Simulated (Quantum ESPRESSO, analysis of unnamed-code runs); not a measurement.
**N3V in C (Fd-3m): configuration coordinates (0/−1) (Quantum ESPRESSO)**

How strongly does a change of charge (0/−1) at N3V couple to the lattice of C (Fd-3m)? Model: a cell of 64 host atoms with 1 site emptied and 3 N put on sites of the host.

Method: Quantum ESPRESSO plane-wave DFT, PBE, GBRV 1.5 PBE potentials; two charge states of a defect supercell and the line between their minima, in Quantum ESPRESSO 7.5.

## Step 1: The structure

The cell holds 63 atoms: 60 C and 3 N. Cell: a = 7.142 Å, b = 7.142 Å, c = 7.142 Å, α = 90.0°, β = 90.0°, γ = 90.0°. It derives from C. Nearest the centre at fractional (0.500, 0.500, 0.500): C60 at 1.54 Å, N16 at 1.55 Å, N23 at 1.56 Å, N38 at 1.56 Å, C59 at 2.50 Å, C57 at 2.52 Å, C12 at 2.52 Å, C27 at 2.52 Å.

The host's cell was relaxed beforehand at this level; the supercell's shortest repeat is 7.1 Å, and it is sampled at the zone centre.

## Step 2: Relaxation at charge 0

Each charge is relaxed from slightly displaced atoms, without symmetry and at a held total moment; a net charge is offset by a uniform background.

The input, pw.in:

```
&CONTROL
  calculation = 'relax'
  prefix = 'pwscf'
  outdir = './tmp'
  pseudo_dir = './pseudo'
  tprnfor = .true.
  disk_io = 'low'
  nstep = 90
  forc_conv_thr = 0.00047
  etot_conv_thr = 0.0001
/
&SYSTEM
  ibrav = 0
  nat = 63
  ntyp = 2
  ecutwfc = 45
  ecutrho = 360
  nbnd = 136
  occupations = 'smearing'
  smearing = 'fd'
  degauss = 0.00073499
  nspin = 2
  starting_magnetization(1) = 0.125
  starting_magnetization(2) = 0.1
  tot_magnetization = 1
  nosym = .true.
/
&ELECTRONS
  conv_thr = 6d-08
  electron_maxstep = 100
  mixing_beta = 0.3
/
&IONS
  ion_dynamics = 'bfgs'
/
ATOMIC_SPECIES
C     12.0110 c_pbe_v1.2.uspp.F.UPF
N     14.0070 n_pbe_v1.2.uspp.F.UPF
CELL_PARAMETERS angstrom
   7.1418918431    0.0000000000    0.0000000000
   0.0000000000    7.1418918431    0.0000000000
   0.0000000000    0.0000000000    7.1418918431
ATOMIC_POSITIONS crystal
C      0.0000025837    0.0006274504   -0.0005757673
C     -0.0018704956    0.2490450623    0.2479172608
C      0.2501263186    0.0028148324    0.2489662266
C      0.2486968266    0.2510288073    0.0007495640
C      0.1252213998    0.1230457530    0.1249385629
C      0.1264603341    0.3721767679    0.3740388770
C      0.3710068926    0.1222916047    0.3711318337
C      0.3745062419    0.3723380026    0.1255697321
C      0.0003292218   -0.0003926080    0.4947140903
C     -0.0011314080    0.2498981342    0.7502379810
C      0.2467862806   -0.0010034175    0.7479448322
C      0.2483012122    0.2522281882    0.4983039480
C      0.1249316952    0.1268574697    0.6237742734
C      0.1247653942    0.3752320061    0.8751339598
C      0.3724270350    0.1251599161    0.8778539149
N      0.3717505570    0.3768049476    0.6252506773
C     -0.0013472699    0.5042014425    0.0016009618
C     -0.0025188471    0.7501565052    0.2512112118
C      0.2496035040    0.5014343054    0.2498602947
C      0.2514014093    0.7530213057   -0.0014190825
C      0.1254266487    0.6240269226    0.1252672998
C      0.1225065545    0.8737833022    0.3745879328
N      0.3768876592    0.6274052913    0.3722202160
C      0.3733310255    0.8763586808    0.1208153529
C     -0.0009727882    0.4997956698    0.5026400882
C      0.0014479439    0.7493127589    0.7492258860
C      0.2494745186    0.5031998442    0.7491010261
C      0.2493621850    0.7507405371    0.4997463478
C      0.1245856471    0.6226601428    0.6249758016
C      0.1240683535    0.8774491993    0.8763716712
C      0.3749492916    0.6264037899    0.8742861775
C      0.3772097640    0.8749886594    0.6262252685
C      0.4972887578    0.0007281265   -0.0035457078
C      0.4957252315    0.2493605121    0.2481098966
C      0.7503445574    0.0047146261    0.2482531452
C      0.7486895414    0.2504314066    0.0010354678
C      0.6246294972    0.1245674879    0.1264753716
N      0.6260919536    0.3728289874    0.3748336968
C      0.8750741124    0.1227852830    0.3755457359
C      0.8731980479    0.3770416160    0.1254048211
C      0.5001875690   -0.0012413273    0.4997508857
C      0.4958041658    0.2476237232    0.7507620666
C      0.7455294050    0.0017781182    0.7463327018
C      0.7515893656    0.2482242162    0.5016361024
C      0.6252750347    0.1217722104    0.6276235669
C      0.6280279942    0.3748617910    0.8744246981
C      0.8746642340    0.1229519033    0.8773073440
C      0.8738597729    0.3748924856    0.6233338524
C      0.4986850688    0.4973164145    0.0026402024
C      0.4996763724    0.7520287096    0.2500279854
C      0.7485415555    0.4993138682    0.2488233558
C      0.7500167164    0.7492118331   -0.0006299207
C      0.6221046019    0.6233053945    0.1284739903
C      0.6235902197    0.8727861039    0.3757084810
C      0.8779556711    0.6219461363    0.3745620449
C      0.8736725102    0.8713013593    0.1265435547
C      0.4999507611    0.7501500482    0.7484199324
C      0.7509551758    0.4988673225    0.7496998627
C      0.7476723378    0.7474458390    0.5028049960
C      0.6239349362    0.6256126115    0.6249290305
C      0.6240734699    0.8739331378    0.8763233523
C      0.8743659923    0.6246819254    0.8750466716
C      0.8774710014    0.8764292662    0.6258035692
K_POINTS gamma
```

Run with:

```bash
> OMP_NUM_THREADS=1 mpirun -n 4 pw.x -in pw.in > pw.out
```

The log of the run:

```text
[shortened: banners, details of potentials and solvers, and blank lines are left out]
     gamma-point specific algorithms are used
     bravais-lattice index     =            0
     lattice parameter (alat)  =      13.4962  a.u.
     unit-cell volume          =    2458.3086 (a.u.)^3
     number of atoms/cell      =           63
     number of atomic types    =            2
     number of electrons       =       255.00 (up: 128.00, down: 127.00)
     number of Kohn-Sham states=          136
     kinetic-energy cutoff     =      45.0000  Ry
     charge density cutoff     =     360.0000  Ry
     scf convergence threshold =      6.0E-08
     mixing beta               =       0.3000
     number of iterations used =            8  plain     mixing
     energy convergence thresh.=      1.0E-04
     force convergence thresh. =      4.7E-04
     Exchange-correlation= SLA  PW   PBE  PBE
                           (   1   4   3   4   0   0   0)
     nstep                     =           90
     crystal axes: (cart. coord. in units of alat)
               a(1) = (   1.000000   0.000000   0.000000 )
               a(2) = (   0.000000   1.000000   0.000000 )
               a(3) = (   0.000000   0.000000   1.000000 )
     PseudoPot. # 1 for C  read from file:
     c_pbe_v1.2.uspp.F.UPF
     Pseudo is Ultrasoft + core correction, Zval =  4.0
     PseudoPot. # 2 for N  read from file:
     n_pbe_v1.2.uspp.F.UPF
     Pseudo is Ultrasoft + core correction, Zval =  5.0
     atomic species   valence    mass     pseudopotential
     C                 4.00    12.01100     C ( 1.00)
     N                 5.00    14.00700     N ( 1.00)
     Starting magnetic structure
     atomic species   magnetization
     C               0.125
     N               0.100
     No symmetry found
     site n.     atom                  positions (alat units)
         1        C      tau(   1) = (   0.0000026   0.0006275  -0.0005758  )
         2        C      tau(   2) = (  -0.0018705   0.2490451   0.2479173  )
         3        C      tau(   3) = (   0.2501263   0.0028148   0.2489662  )
         4        C      tau(   4) = (   0.2486968   0.2510288   0.0007496  )
[...]
number of k points=     1  Fermi-Dirac smearing, width (Ry)=  0.0007
                       cart. coord. in units 2pi/alat
        k(    1) = (   0.0000000   0.0000000   0.0000000), wk =   1.0000000
     Dense  grid:   141621 G-vectors     FFT dimensions: (  81,  81,  81)
     Smooth grid:    50189 G-vectors     FFT dimensions: (  60,  60,  60)
     Generating pointlists ...
     new r_m :   0.0855 (alat units)  1.1538 (a.u.) for type    1
     new r_m :   0.0880 (alat units)  1.1880 (a.u.) for type    2
     starting charge     254.9975, renormalised to     255.0000
     Self-consistent Calculation
     iteration #  1     ecut=    45.00 Ry     beta= 0.30
     total energy              =    -748.58964700 Ry
     estimated scf accuracy    <       3.87662103 Ry
     total magnetization       =     1.00 Bohr mag/cell
     absolute magnetization    =     1.32 Bohr mag/cell
     iteration #  2     ecut=    45.00 Ry     beta= 0.30
     total energy              =    -748.24836597 Ry
     estimated scf accuracy    <       1.56066572 Ry
     total magnetization       =     1.00 Bohr mag/cell
[...]
[... 48 further cycles ...]
[...]
iteration #  6     ecut=    45.00 Ry     beta= 0.30
     total energy              =    -748.53738247 Ry
     estimated scf accuracy    <          2.2E-09 Ry
     total magnetization       =     1.00 Bohr mag/cell
     absolute magnetization    =     1.17 Bohr mag/cell
     iteration #  7     ecut=    45.00 Ry     beta= 0.30
     Magnetic moment per site  (integrated on atomic sphere of radius R)
     atom   1 (R=0.085)  charge=  1.8152  magn=  0.0005
     atom   2 (R=0.085)  charge=  1.8144  magn=  0.0002
     atom   3 (R=0.085)  charge=  1.8143  magn=  0.0002
     atom   4 (R=0.085)  charge=  1.8143  magn=  0.0002
[...]
End of self-consistent calculation
 ------ SPIN UP ------------
          k = 0.0000 0.0000 0.0000 (  6267 PWs)   bands (ev):
    -8.6885  -7.0724  -7.0706  -6.6220  -6.2222  -6.2217  -6.0041  -5.0427
    -5.0422  -4.4808  -4.0832  -4.0826  -4.0514  -4.0168  -4.0162  -3.9529
    -3.8986  -3.8982  -3.5398  -2.9494  -2.9341  -2.9333  -2.5689  -0.4412
    -0.4409  -0.3931  -0.3549  -0.3548  -0.2927   0.0743   0.0746   0.2694
[...]
------ SPIN DOWN ----------
          k = 0.0000 0.0000 0.0000 (  6267 PWs)   bands (ev):
    -8.6731  -7.0582  -7.0563  -6.5970  -6.2123  -6.2117  -5.9526  -5.0341
    -5.0335  -4.4334  -4.0722  -4.0716  -4.0479  -4.0086  -4.0080  -3.9422
    -3.8855  -3.8851  -3.4726  -2.9355  -2.9239  -2.9232  -2.4735  -0.4293
    -0.4290  -0.3834  -0.3466  -0.3464  -0.2807   0.0845   0.0849   0.3212
[...]
the spin up/dw Fermi energies are    14.4933   14.4933 ev
!    total energy              =    -748.53738247 Ry
     estimated scf accuracy    <          2.3E-10 Ry
     smearing contrib. (-TS)   =       0.00000000 Ry
     internal energy E=F+TS    =    -748.53738247 Ry
     The total energy is F=E-TS. E is the sum of the following terms:
     one-electron contribution =     229.31056229 Ry
     hartree contribution      =      73.09489130 Ry
     xc contribution           =    -237.17726842 Ry
     ewald contribution        =    -813.76556763 Ry
     total magnetization       =     1.00 Bohr mag/cell
     absolute magnetization    =     1.17 Bohr mag/cell
     convergence has been achieved in   7 iterations
     Forces acting on atoms (cartesian axes, Ry/au):
     atom    1 type  1   force =    -0.00010393    0.00012285   -0.00021566
     atom    2 type  1   force =     0.00004178   -0.00015363   -0.00010247
     atom    3 type  1   force =     0.00003347    0.00003469    0.00012303
     atom    4 type  1   force =    -0.00002696   -0.00034750   -0.00004985
[...]
Total force =     0.003669     Total SCF correction =     0.000024
     Energy error            =      4.2E-05 Ry
     Gradient error          =      8.2E-04 Ry/Bohr
     number of scf cycles    =   7
     number of bfgs steps    =   6
     energy             old  =    -748.5373408141 Ry
     energy             new  =    -748.5373824683 Ry
     CASE: energy            _new < energy            _old
     new trust radius        =       0.0016925419 bohr
     new conv_thr            =       0.0000000006 Ry
ATOMIC_POSITIONS (crystal)
C               -0.0008336914       -0.0002800624       -0.0003007213
C                0.0014595697        0.2503633580        0.2503379543
C                0.2497954227        0.0020293871        0.2502962362
C                0.2497936574        0.2503844344        0.0019747139
[...]
Generating pointlists ...
     Self-consistent Calculation
     iteration #  1     ecut=    45.00 Ry     beta= 0.30
     total energy              =    -748.53739591 Ry
     estimated scf accuracy    <       0.00000500 Ry
     total magnetization       =     1.00 Bohr mag/cell
     absolute magnetization    =     1.17 Bohr mag/cell
     iteration #  2     ecut=    45.00 Ry     beta= 0.30
     total energy              =    -748.53739571 Ry
     estimated scf accuracy    <       0.00000153 Ry
     total magnetization       =     1.00 Bohr mag/cell
[...]
iteration #  5     ecut=    45.00 Ry     beta= 0.30
     total energy              =    -748.53739591 Ry
     estimated scf accuracy    <          4.8E-09 Ry
     total magnetization       =     1.00 Bohr mag/cell
     absolute magnetization    =     1.17 Bohr mag/cell
     iteration #  6     ecut=    45.00 Ry     beta= 0.30
     Magnetic moment per site  (integrated on atomic sphere of radius R)
     atom   1 (R=0.085)  charge=  1.8160  magn=  0.0005
     atom   2 (R=0.085)  charge=  1.8145  magn=  0.0002
     atom   3 (R=0.085)  charge=  1.8143  magn=  0.0002
     atom   4 (R=0.085)  charge=  1.8143  magn=  0.0002
[...]
End of self-consistent calculation
 ------ SPIN UP ------------
          k = 0.0000 0.0000 0.0000 (  6267 PWs)   bands (ev):
    -8.6883  -7.0720  -7.0708  -6.6225  -6.2213  -6.2210  -6.0049  -5.0424
    -5.0419  -4.4809  -4.0818  -4.0816  -4.0511  -4.0165  -4.0161  -3.9534
    -3.8990  -3.8987  -3.5412  -2.9499  -2.9340  -2.9336  -2.5682  -0.4408
    -0.4407  -0.3931  -0.3547  -0.3545  -0.2921   0.0746   0.0748   0.2694
[...]
------ SPIN DOWN ----------
          k = 0.0000 0.0000 0.0000 (  6267 PWs)   bands (ev):
    -8.6729  -7.0578  -7.0566  -6.5977  -6.2114  -6.2111  -5.9533  -5.0338
    -5.0333  -4.4337  -4.0708  -4.0705  -4.0476  -4.0084  -4.0080  -3.9426
    -3.8859  -3.8856  -3.4740  -2.9359  -2.9238  -2.9235  -2.4726  -0.4289
    -0.4288  -0.3834  -0.3463  -0.3462  -0.2802   0.0849   0.0850   0.3210
[...]
the spin up/dw Fermi energies are    14.4935   14.4935 ev
!    total energy              =    -748.53739591 Ry
     estimated scf accuracy    <          3.3E-10 Ry
     smearing contrib. (-TS)   =       0.00000000 Ry
     internal energy E=F+TS    =    -748.53739591 Ry
     The total energy is F=E-TS. E is the sum of the following terms:
     one-electron contribution =     229.31543927 Ry
     hartree contribution      =      73.09273623 Ry
     xc contribution           =    -237.17690767 Ry
     ewald contribution        =    -813.76866374 Ry
     total magnetization       =     1.00 Bohr mag/cell
     absolute magnetization    =     1.17 Bohr mag/cell
     convergence has been achieved in   6 iterations
     Forces acting on atoms (cartesian axes, Ry/au):
     atom    1 type  1   force =    -0.00005418   -0.00006587   -0.00011609
     atom    2 type  1   force =     0.00006123    0.00006295   -0.00000906
     atom    3 type  1   force =     0.00010518    0.00007462    0.00017022
     atom    4 type  1   force =     0.00009219   -0.00000058    0.00007164
[...]
Total force =     0.002047     Total SCF correction =     0.000027
     Energy error            =      1.3E-05 Ry
     Gradient error          =      4.3E-04 Ry/Bohr
     bfgs converged in   8 scf cycles and   7 bfgs steps
     (criteria: energy <  1.0E-04 Ry, force <  4.7E-04 Ry/Bohr)
     End of BFGS Geometry Optimization
     Final energy             =    -748.5373959136 Ry
Begin final coordinates
ATOMIC_POSITIONS (crystal)
C               -0.0008336914       -0.0002800624       -0.0003007213
C                0.0014595697        0.2503633580        0.2503379543
C                0.2497954227        0.0020293871        0.2502962362
C                0.2497936574        0.2503844344        0.0019747139
[...]
End final coordinates
   JOB DONE.
```

Elapsed: 2.2 min, on 4 MPI ranks of Arm Neoverse V2, shared host; peak memory 0.8 GiB.

Step by step:

```csv
step,energy less that of the first step (eV)
0,0.0000
1,-1.4906
2,-1.8278
3,-1.9077
4,-1.9196
5,-1.9222
6,-1.9228
7,-1.9229
```

The atoms that moved most (Å):

```csv
atom,dx,dy,dz,length
C60,0.095,0.087,0.092,0.158
N16,-0.053,-0.085,0.083,0.130
N23,-0.090,0.068,-0.054,0.125
N38,0.073,-0.058,-0.072,0.118
C7,0.044,0.042,0.047,0.076
C34,0.066,0.017,0.026,0.073
C27,0.004,-0.062,0.002,0.062
C45,-0.025,0.041,-0.038,0.061
```

Levels next to the filling edge at the end (bands from 1, the run's own zero):

```csv
spin,band,energy (eV),filled by count
up,124,11.940,yes
up,125,12.256,yes
up,126,13.418,yes
up,127,13.418,yes
up,128,14.095,yes
up,129,17.157,no
up,130,17.290,no
up,131,17.290,no
up,132,17.490,no
up,133,17.491,no
down,123,11.975,yes
down,124,11.975,yes
down,125,12.488,yes
down,126,13.456,yes
down,127,13.457,yes
down,128,15.562,no
down,129,17.194,no
down,130,17.297,no
down,131,17.298,no
down,132,17.499,no
```

From the first step to the last the energy fell by 1.923 eV, and the largest move was 0.16 Å (C60).

(Continued in part 2 of 2.)

[Logs are printed without paths, hosts, clocks, repeated set-up lines and the standing remarks that a program may print on its own settings, such as how far it seeks lower states.]

[Hosts, paths, dates, database ids (printed as entryN), source tags and the programs' standing remarks are cut or masked in the printed files.]
